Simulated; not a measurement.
# Calculated records

```cif
data_ticl3
_symmetry_space_group_name_H-M 'P 1'
_symmetry_Int_Tables_number 1
_cell_length_a 6.0310
_cell_length_b 6.0310
_cell_length_c 29.2992
_cell_angle_alpha 90.000
_cell_angle_beta 90.000
_cell_angle_gamma 120.000
_cell_volume 922.91
loop_
_atom_site_label
_atom_site_type_symbol
_atom_site_fract_x
_atom_site_fract_y
_atom_site_fract_z
_atom_site_occupancy
Ti1 Ti 0.33333 0.66667 0.31997 1
Ti2 Ti 0.66667 0.33333 0.31997 1
Cl3 Cl 0.34911 0.00000 0.36826 1
Cl4 Cl 0.00000 0.34911 0.36826 1
Cl5 Cl 0.65089 0.65089 0.36826 1
Cl6 Cl 0.65089 0.00000 0.27167 1
Cl7 Cl 0.00000 0.65089 0.27167 1
Cl8 Cl 0.34911 0.34911 0.27167 1
_calc_subject 'A low-energy model for TiCl3 (honeycomb trihalide sheet): bands, U and J'
_calc_method 'DFT, PBE, plane waves, PAW (and 1 further level or step)'
_calc_program 'unnamed code'
_calc_settings_of_one_run 'cutoff 420 eV, 6×6×1 k-mesh, smearing width 0.08 eV, default PAW, coordination {"Ti": "octahedral"}, magnetic state non-magnetic by constraint'
_calc_cost '2 runs, 22 min in all on 4 threads of Arm Neoverse V2, shared host (the runs of this entry)'
_calc_notes 'This run has no spin polarisation, although Ti can carry a moment. The structure was relaxed with PBE. The bands cross the Fermi level under this constraint, which need not be the crystal’s state: magnetic order, correlation or a lattice distortion may open a gap.'
_calc_ti_t2g 'U 4.80 eV, U′ 3.98 eV, J 0.39 eV, bare V 14.9 eV'
_calc_method 'constrained RPA on non-magnetic PBE, 6×6×1 mesh, static; search for lower states off'
```

[Paths, hosts, dates, memory and timing lines, banners, echoed tables and standing remarks are left out of the program output.]

[Logs are printed without paths, hosts, clocks, repeated set-up lines and the standing remarks that a program may print on its own settings, such as how far it seeks lower states.]

[Runs of the session that timed out or met a known fault of the program may be left out.]

[Hosts, paths, dates, database ids (printed as entryN), source tags and the programs' standing remarks are cut or masked in the printed files.]
